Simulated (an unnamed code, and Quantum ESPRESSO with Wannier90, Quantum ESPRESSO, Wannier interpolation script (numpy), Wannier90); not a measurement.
**Do two codes agree on the Hall response of free-standing triangular W monolayer, spacing 2.74 A?**

Aim: run one cell of free-standing triangular W monolayer, spacing 2.74 A through two programs and see how far the Hall conductivities agree.

Method: PBE, plane waves, spinors with spin–orbit coupling; Wannier interpolation, in the unnamed code, and Quantum ESPRESSO with Wannier90.

**1. The starting structure**

The cell holds 1 atom: 1 W. Cell: a = 2.740 Å, b = 2.740 Å, c = 14.000 Å, α = 90.0°, β = 90.0°, γ = 120.0°. model lattice. Vacuum lies along c.

 

**2. The state with spin–orbit coupling, the unnamed code**

Without spin–orbit coupling the anomalous Hall conductivity of a collinear magnet vanishes, so the run uses two-component states. It also sets the energy scale for the windows of the Wannier step. With the coupling on, the direction of the moments lowers the symmetry and decides which components may be finite. A path through the zone is solved too, as a test for the model.

Starting order: parallel moments, majority spin along (0.00, 0.00, 1.00).

The input, input.yaml:

```yaml
crystal:
  lattice:
    - [2.74, 0.0, 0.0]
    - [-1.37, 2.37291, 0.0]
    - [0.0, 0.0, 14.0]
  atoms:
    - { symbol: W, position: [0.0, 0.0, 0.5], spin: 1.0, spin_axis: [0.0, 0.0, 1.0] }
kpoints:
  mp_grid: { grid: [9, 9, 1] }
  band_path:
    path:
      - [0.0, 0.0, 0.0]
      - [0.4999999689, 4.15e-08, 0.0]
      - [0.3333333126, 0.3333333955, 0.0]
      - [0.0, 0.0, 0.0]
    npoints: 15
scf:
  occupations: { method: fermi_dirac, width: 0.05 }
  n_extra_bands: 14
  max_iter: 120
hamiltonian:
  xc: pbe
  pseudopotentials: { kind: nc_fr }
magnetization:
  noncollinear: true
  spin_orbit: true
basis:
  ecutwfc: 810.0
output:
  write_bands: true
  eigenvalues: true
checkpoint:
  write: ck
```

Started as:

```
$ dft run input.yaml --threads 2 --pin off --max-ram 6144MiB --backend cpu --events-out ev --progress --plain --runs-dir out
```

Numbers of over 12 decimals in the logs are rounded to 6 here.

Output:

```text
Warning: basis.ecutwfc = 810 eV is below the records' recommended 1006.821291 eV, and the density's cutoff is lower with it unless basis.ecutrho_ratio is high enough to keep the records' density cutoff: compare with a run at a higher cutoff
scf.n_extra_bands = 14 over 14 filled bands (N_el = 14.0): the run solves 28 bands
Engine: dft, aarch64-unknown-linux-gnu
Pseudopotentials: kind: nc_fr
[...]
k-point 0: bands = [... 10 lower, -1.9725, -1.9724, -0.7681, -0.7681, -0.0878, -0.0877, 0.0295, 0.0295, ... 10 higher]
  k-point 1: bands = [... 10 lower, -1.7447, -1.7445, -0.9873, -0.9873, -0.3731, -0.3730, 0.1779, 0.1779, ... 10 higher]
  k-point 2: bands = [... 10 lower, -1.6868, -1.6868, -1.3738, -1.3737, -0.8753, -0.8752, 1.5051, 1.5051, ... 10 higher]
  k-point 11: bands = [... 10 lower, -1.4909, -1.4908, -1.4758, -1.4758, -1.0180, -1.0180, 1.0130, 1.0132, ... 10 higher]
[key lines of the parts left out:]
SCF converged after 22 iterations
Magnetization: |M| = 0.0001 μB,  M = (+0.0000, +0.0000, +0.0001) μB
Free energy (F): -2065.168940 eV
Fermi energy:    -0.403426 eV
```

It took 37 s on 2 threads of Arm Neoverse V2, shared host; peak memory 0.67 GiB.

This step gave:

| Item | Value |
| --- | --- |
| Fermi energy | -0.4034 eV |
| magnetization | 0 μB |

The moments are lost.

The cutoff lies under the one recommended for these potentials, to save time; total energies need not be converged at it.

**3. Wannier functions**

Hall sums need up to millions of k-points, far too many to solve directly. Wannier functions carry the Hamiltonian from a coarse mesh to any point. States in the frozen window are kept exactly on the mesh, and the wide outer window gives the s and p orbitals states to project on.

Trial orbitals: W 6s, W 6p and W 5d (18 spinor functions). The windows are counted from the Fermi energy of the run before: outer to 38.0 eV above it, frozen to 3.0 eV.

input.yaml, the sections that differ from step 2:

```yaml
kpoints:
  mp_grid: { grid: [9, 9, 1] }
checkpoint:
  read: ck
  post_process_only: true
output:
  wannier:
    kmesh: [6, 6, 1]
    projections:
      - { species: W, l: s, shell: 6 }
      - { species: W, l: p, shell: 6 }
      - { species: W, l: d, shell: 5 }
    seedname: w
    disentanglement: { window: [-7.21, 37.6], frozen_window: [-7.21, 2.6] }
# crystal, scf, hamiltonian, magnetization, basis: as in step 2
```

Output:

```text
[...]
W: the file doesn't list 6p, so it is added from the neutral free atom
[...]
Crystal: 1 atoms, lattice volume = 91.025 Å³
Basis set: ecut = 810 eV, 4757 PW (Γ)
Bands: 28, of which v1, the nominal top of the filled ones, is band 14 counted from 1 (13 counted from 0)
Symmetry: 12 space group operations + 12 with time reversal
[...]
k-points: 12 of 81 (time reversal used)
[...]
--- Band table (eV; the first three rows and the last of 12) ---
  k-point 0: bands = [... 10 lower, -1.9725, -1.9724, -0.7681, -0.7681, -0.0878, -0.0877, 0.0295, 0.0295, ... 10 higher]
  k-point 1: bands = [... 10 lower, -1.7447, -1.7445, -0.9873, -0.9873, -0.3731, -0.3730, 0.1779, 0.1779, ... 10 higher]
  k-point 2: bands = [... 10 lower, -1.6868, -1.6868, -1.3738, -1.3737, -0.8753, -0.8752, 1.5051, 1.5051, ... 10 higher]
  k-point 11: bands = [... 10 lower, -1.4909, -1.4908, -1.4758, -1.4758, -1.0180, -1.0180, 1.0130, 1.0132, ... 10 higher]
[key lines of the parts left out:]
Magnetization: |M| = 0.0001 μB,  M = (+0.0000, +0.0000, +0.0001) μB
Free energy (F): -2065.168940 eV
Fermi energy:    -0.403426 eV
```

The job ended after 1.9 min (2 threads; peak memory 1.1 GiB).

The run warns that some states missed the solver's threshold; the test on the path below shows whether that reached the model.

The run wrote the overlaps, projections and energies for the next step.

**4. Sums over the zone**

The spin Berry curvature peaks sharply where spin–orbit coupling splits states near the Fermi energy, so the sum is repeated on finer meshes, and a temperature smooths the occupation step.

A script picks the subspace from the projections, lowers the spread by a short descent, and takes spin and orbital operators from the orthonormalised projections. Pairs of states closer than 0.02 eV are damped in the spin and orbital sums (the key broadening serves the optics alone). Meshes are rounded to multiples of the Wannier mesh, and the results are averaged over the point group, which imposes its zeros and equalities. The tops of the windows are set anew from the energies on the Wannier mesh. The key l_leaves_out drops the listed p shells from the orbital operator. The cell holds 14.0 Å along the normal, vacuum included. Logs give S/cm of that cell; tables and results give the sheet's conductance, and components with a current or field along the normal have no meaning. The axis is that of the majority spin, which the programs print as a positive magnetization.

The input, berry.in:

```
seed = w
model = projections
fermi_energy = -0.40343
temperature = 300
threads = 2
electrons = 6
meshes = 66 66 1  150 150 1  222 222 1
reduce_mesh = true
outer_window = -7.21 37.36
frozen_window = -7.21 2.60
subspace_iterations = 15
spread_steps = 150
start = atomic
l_leaves_out = 2  # p shells of the metals
broadening = 0.05
bands_file = bands.tsv
path = 0 0 0  0.49999997 4.15e-08 0  0.33333331 0.3333334 0  0 0 0
check_window = 1.5
```

Started as:

```
$ python berry.py berry.in
```

Output:

```text
Wannier interpolation of Berry-phase quantities

 bands 122, functions 18, k-points 36 (6 6 1), neighbours 8
 states in the outer window: 92 to 112; frozen: 10 to 10
 subspace: Omega_I = 18.1875 A^2 after 15 iterations; least singular value of the projections 4.50e-02; spread descent 150 steps; share on the trial orbitals 0.9366
 total spread 22.6258 A^2
   n      centre (A)                     spread (A^2)
   1    0.0137   -0.0379    7.0004     1.1832
   2   -0.0168   -0.0778    7.0002     1.2022
   3   -0.2406    0.4779    6.3065     1.3080
   4    0.3132   -0.4250    6.3030     1.3058
   5    0.5395   -0.0069    6.3657     1.3191
   6   -0.5295   -0.0975    7.6596     1.3154
[...]
sums are averaged over 48 operations of the point group (24 with time reversal)
 Fermi level of the model for 6 electrons at 300 K: -0.4163 eV (-13 meV from the typed one)

 bands on the path within 1.5 eV of the Fermi level: miss against the run's own, r.m.s. 6.9 meV, largest 26 meV (502 levels)
 model ready after 5 s

 anomalous Hall conductivity at the Fermi level (S/cm)
   mesh            T = 0: yz          zx          xy    |  T: yz          zx          xy       seconds   points summed
   66   66    1          0.0         0.0         0.0  |         0.0         0.0         0.0       1.1      4356
  150  150    1          0.0         0.0         0.0  |         0.0         0.0         0.0       0.6      2340
  222  222    1          0.0         0.0         0.0  |         0.0         0.0         0.0       1.2      4788
 mesh 66 66 1: spin Hall z:xy x:yz y:zx    -292.9      -2.6       7.0; orbital    1158.0    -342.0     366.1; Nernst   0.000   0.000   0.000
 mesh 150 150 1: spin Hall z:xy x:yz y:zx    -295.4      -3.1       8.0; orbital    1157.5    -342.2     367.1; Nernst   0.000   0.000   0.000
 mesh 222 222 1: spin Hall z:xy x:yz y:zx    -295.5      -3.1       7.9; orbital    1157.4    -342.3     367.2; Nernst   0.000   0.000   0.000
 largest part removed by the averaging on the shifted mesh 66 66 1 (noise of model and mesh): ahc 1, shc 2, ohc 3

 at the Fermi level, T = 300 K: states below 6.000, density of states 1.415 /eV a cell
[...]
plasma energies xx yy zz (eV):    5.436    5.436    0.000
[...]
spin Hall conductivity ((hbar/e) S/cm); rows current, columns field
   x         0.0        0.0        0.0
             0.0        0.0       -3.1
             0.0       -7.9        0.0
   y         0.0        0.0        3.1
             0.0        0.0        0.0
             7.9        0.0        0.0
   z         0.0     -295.5        0.0
           295.5        0.0        0.0
             0.0        0.0        0.0
 orbital (atom-centred) Hall conductivity ((hbar/e) S/cm); rows current, columns field
   x         0.0        0.0        0.0
             0.0        0.0     -342.3
             0.0     -367.2        0.0
   y         0.0        0.0      342.3
             0.0        0.0        0.0
           367.2        0.0        0.0
   z         0.0     1157.4        0.0
         -1157.4        0.0        0.0
             0.0        0.0        0.0
[...]
done after 8 s
```

Wall time 8 s (2 threads); peak memory 0.36 GiB.

The model follows the run's bands within 1.5 eV of the Fermi energy to 6.9 meV r.m.s. and 26 meV at worst, inside the 50 and 400 meV that were set as limits.

On the meshes from coarse to fine the spin Hall component z:xy at 300 K reads -1.058, -1.068 and -1.068 (hbar/e) e²/h. The last step changes it by under 1 %, so at the Fermi energy the sum has settled for this model.

T = 300 K, mesh [222, 222, 1]. Spin Hall conductivity, z:xy against shift of the Fermi energy, zero at the neutral filling:

```csv
shift of the Fermi energy (eV),"spin Hall conductivity, z:xy ((hbar/e) e²/h)"
-1.50,0.813
-1.35,0.931
-1.20,0.769
-1.05,-3.10
-0.95,-1.78
-0.80,-0.807
-0.65,-1.01
-0.50,-1.39
-0.35,-1.47
-0.20,-1.29
-0.05,-1.12
0.00,-1.07
0.05,-1.01
0.20,-0.851
0.35,-0.623
0.50,-0.036
0.65,0.672
0.80,1.36
0.95,1.46
1.05,1.11
1.20,0.086
1.35,-0.911
1.50,-0.807
```

**5. Self-consistent run, Quantum ESPRESSO**

The second program starts from the same cell and the same pattern of moments (typed as fractions of the valence charge, somewhat larger).

Starting order: parallel moments, majority spin along (0.00, 0.00, 1.00).

The input, scf.in:

```
&control
  calculation = 'scf', prefix = 'w', outdir = './tmp', pseudo_dir = './pseudo'
/
&system
  ibrav = 0, nat = 1, ntyp = 1
  ecutwfc = 63
  occupations = 'smearing', smearing = 'fd', degauss = 0.003675
  nbnd = 29
  noncolin = .true., lspinorb = .true.
  starting_magnetization(1) = 0.107, angle1(1) = 0.0000, angle2(1) = 0.0000
/
&electrons
  conv_thr = 1e-09, mixing_beta = 0.7, mixing_mode = 'TF', electron_maxstep = 100
/
CELL_PARAMETERS angstrom
 2.74000000 0.00000000 0.00000000
 -1.37000000 2.37291000 0.00000000
 0.00000000 0.00000000 14.00000000
ATOMIC_SPECIES
 W 1.0 W.upf
ATOMIC_POSITIONS crystal
 W 0.00000000 0.00000000 0.50000000
K_POINTS automatic
 9 9 1 0 0 0
```

Started as:

```
$ OMP_NUM_THREADS=1 mpirun -n 2 pw.x -nk 2 -in scf.in > scf.out
```

Output:

```text
[excerpt: banner, timings and solver notes left out]
Program PWSCF v.7.5 starts
     bravais-lattice index     =            0
     lattice parameter (alat)  =       5.1778  a.u.
     unit-cell volume          =     614.2660 (a.u.)^3
     number of atoms/cell      =            1
     number of atomic types    =            1
     number of electrons       =        14.00
     number of Kohn-Sham states=           29
[...]
Called by *egterg:
     Called by h_psi:
     General routines
     Parallel routines
=------------------------------------------------------------------------------=
   JOB DONE.
=------------------------------------------------------------------------------=
=------------------------------------------------------------------------------=
   JOB DONE.
=------------------------------------------------------------------------------=
[key lines of the parts left out:]
total magnetization       =     0.00    -0.00    -0.01 Bohr mag/cell
!    total energy              =    -151.78718958 Ry
the Fermi energy is    -0.4036 ev
convergence has been achieved in  37 iterations
```

Read from the output:

```
Fermi energy           : -0.4036 eV
magnetization          : 0, 0, -0.01 μB
absolute magnetization : 0.01 μB
```

The moments are lost.

**6. Non-self-consistent run**

This interface needs every point of a uniform mesh, without symmetry, and many empty states for the outer window.

The input, nscf.in:

```
&control
  calculation = 'nscf', prefix = 'w', outdir = './tmp', pseudo_dir = './pseudo', verbosity = 'low'
/
&system
  ibrav = 0, nat = 1, ntyp = 1
  ecutwfc = 63
  occupations = 'smearing', smearing = 'fd', degauss = 0.003675
  nbnd = 89
  noncolin = .true., lspinorb = .true.
  starting_magnetization(1) = 0.107, angle1(1) = 0.0000, angle2(1) = 0.0000
  nosym = .true., noinv = .true.
/
&electrons
  conv_thr = 1e-09, mixing_beta = 0.7, mixing_mode = 'TF', electron_maxstep = 100, diago_full_acc = .true.
/
CELL_PARAMETERS angstrom
 2.74000000 0.00000000 0.00000000
 -1.37000000 2.37291000 0.00000000
 0.00000000 0.00000000 14.00000000
ATOMIC_SPECIES
 W 1.0 W.upf
ATOMIC_POSITIONS crystal
 W 0.00000000 0.00000000 0.50000000
K_POINTS crystal
36
 0.0000000000 0.0000000000 0.0000000000 0.02777778
 0.0000000000 0.1666666667 0.0000000000 0.02777778
 0.0000000000 0.3333333333 0.0000000000 0.02777778
 ... (the rest of the uniform mesh)
```

Started as:

```
$ OMP_NUM_THREADS=1 mpirun -n 2 pw.x -nk 2 -in nscf.in > nscf.out
```

Output:

```text
[excerpt: banner, timings and solver notes left out]
[banner, memory and clock lines left out]
     bravais-lattice index     =            0
     lattice parameter (alat)  =       5.1778  a.u.
     unit-cell volume          =     614.2660 (a.u.)^3
     number of atoms/cell      =            1
     number of atomic types    =            1
     number of electrons       =        14.00
     number of Kohn-Sham states=           89
     kinetic-energy cutoff     =      63.0000  Ry
     charge density cutoff     =     252.0000  Ry
[...]
22.0503  22.0529  22.8480  22.8503  23.0171  23.0193  23.5144  23.5163
    25.2802  25.2821  25.5267  25.5287  25.8839  25.8859  26.4038  26.4069
    27.8130  27.8158  28.5747  28.5774  29.4069  29.4095  29.9803  29.9848
    30.0130  30.0157  31.3820  31.3838  31.4159  31.4166  31.7796  31.7798
    32.3377
     the Fermi energy is    -0.3163 ev
     (compare with:    -0.4036 eV, computed in scf)
     XML data file, pseudopotentials, collected wavefunctions
```

**7. The interface to Wannier90**

Overlaps between neighbouring points give spreads and the position operator; the spin matrices serve the spin current.

The input, pw2wan.in:

```
&inputpp
  outdir = './tmp', prefix = 'w', seedname = 'w'
  write_mmn = .true., write_amn = .true., write_spn = .true., spn_formatted = .true.
/
```

Started as:

```
$ OMP_NUM_THREADS=1 mpirun -n 2 pw2wannier90.x -in pw2wan.in > pw2wannier90.out
```

Output:

```text
[excerpt: banner, timings and solver notes left out]
[banner, memory and clock lines left out]
     Reading nscf_save data
     ./tmp/w.save/
     IMPORTANT: XC functional enforced from input :
     Exchange-correlation= PBE
                           (   1   4   3   4   0   0   0)
     Any further DFT definition will be discarded
     Please, verify this is what you really want
     Reading collected, re-writing distributed wavefunctions
      Spin CASE ( non-collinear )
  Wannier mode is: standalone
  -----------------
  *** Reading nnkp
  -----------------
[...]
0.000000    0.000000    2.554745  1  1  1    1.000000
[... cut ...]
  *** Compute  A projections
  Number of local k points =       36
  AMN calculated
  ---------------
  *** Compute  M
  ---------------
  Number of local k points =       36
  MMN calculated
  ------------------
  *** Compute  Spin
  ------------------
  Number of local k points =       36
  SPIN calculated
  *** Orbital terms are not computed
  *** SHC terms are not computed
  ----------------
  *** Write bands
  ----------------
  *** Plot info is not printed
  *** Parity info is not printed
  ------------
  *** Stop pp
  ------------
     Internal routines:
     Internal routines:
```

**8. Wannier90**

The subspace is chosen for smoothness across the zone with the frozen states kept; with no localisation steps the functions are the projections of the trial orbitals on that subspace.

The input, w.win:

```
num_wann = 18
num_bands = 81
exclude_bands = 1-8
dis_win_max = 30.81
dis_froz_max = 2.6
dis_num_iter = 100
dis_conv_tol = 1e-7
dis_mix_ratio = 0.8
num_iter = 0
conv_tol = 1e-6
conv_window = 4
num_print_cycles = 50
guiding_centres = true
spinors = true
spn_formatted = true
write_u_matrices = true
begin projections
f=0.000000,0.000000,0.500000:s;p;d
end projections
begin unit_cell_cart
ang
 2.74000000 0.00000000 0.00000000
 -1.37000000 2.37291000 0.00000000
 0.00000000 0.00000000 14.00000000
end unit_cell_cart
begin atoms_frac
W 0.00000000 0.00000000 0.50000000
end atoms_frac
mp_grid = 6 6 1
begin kpoints
 0.0000000000 0.0000000000 0.0000000000
 0.0000000000 0.1666666667 0.0000000000
 0.0000000000 0.3333333333 0.0000000000
 ... (the rest of the uniform mesh)
end kpoints
```

Started as:

```
$ OMP_NUM_THREADS=1 mpirun -n 2 wannier90.x w > wannier90.out
```

Output:

```text
[excerpt: banners, tables of k-points and intermediate centres left out]
                                    SYSTEM
                                    ------
                              Lattice Vectors (Ang)
                    a_1     2.740000   0.000000   0.000000
                    a_2    -1.370000   2.372910   0.000000
                    a_3     0.000000   0.000000  14.000000
                   Unit Cell Volume:      91.02483  (Ang^3)
                        Reciprocal-Space Vectors (Ang^-1)
                    b_1     2.293133   1.323941  -0.000000
[...]
 All done: wannier90 exiting
```

Wannier90's subspace iteration was stopped at its cap, which is common practice; the check of the interpolation is the first test of the model.

Numbers from this step:

```
gauge-invariant spread : 19.68 Å²
diagonal spread        : 0.001026 Å²
off-diagonal spread    : 13.17 Å²
total spread           : 32.85 Å²
```

Interpolated by postw90 (geninterp) along a path through the zone, the model misses the run's bands near the Fermi energy by 12 meV r.m.s. (47 meV at most).

[end of part 1 of 2]

[Logs and program files are shortened in this print: banners, set-up blocks, solver, clock and traceback lines can be left out without a mark of their own.]

[Logs are printed without paths, hosts, clocks, repeated set-up lines and the standing remarks that a program may print on its own settings, such as how far it seeks lower states.]

[Hosts, paths, dates, database ids (printed as entryN), source tags and the programs' standing remarks are cut or masked in the printed files.]

[Where a cell is said to come from a database of computed structures, the database is the Materials Project.]

[Lattice constants of own cells that a recipe calls measured were typed without a cited source.]
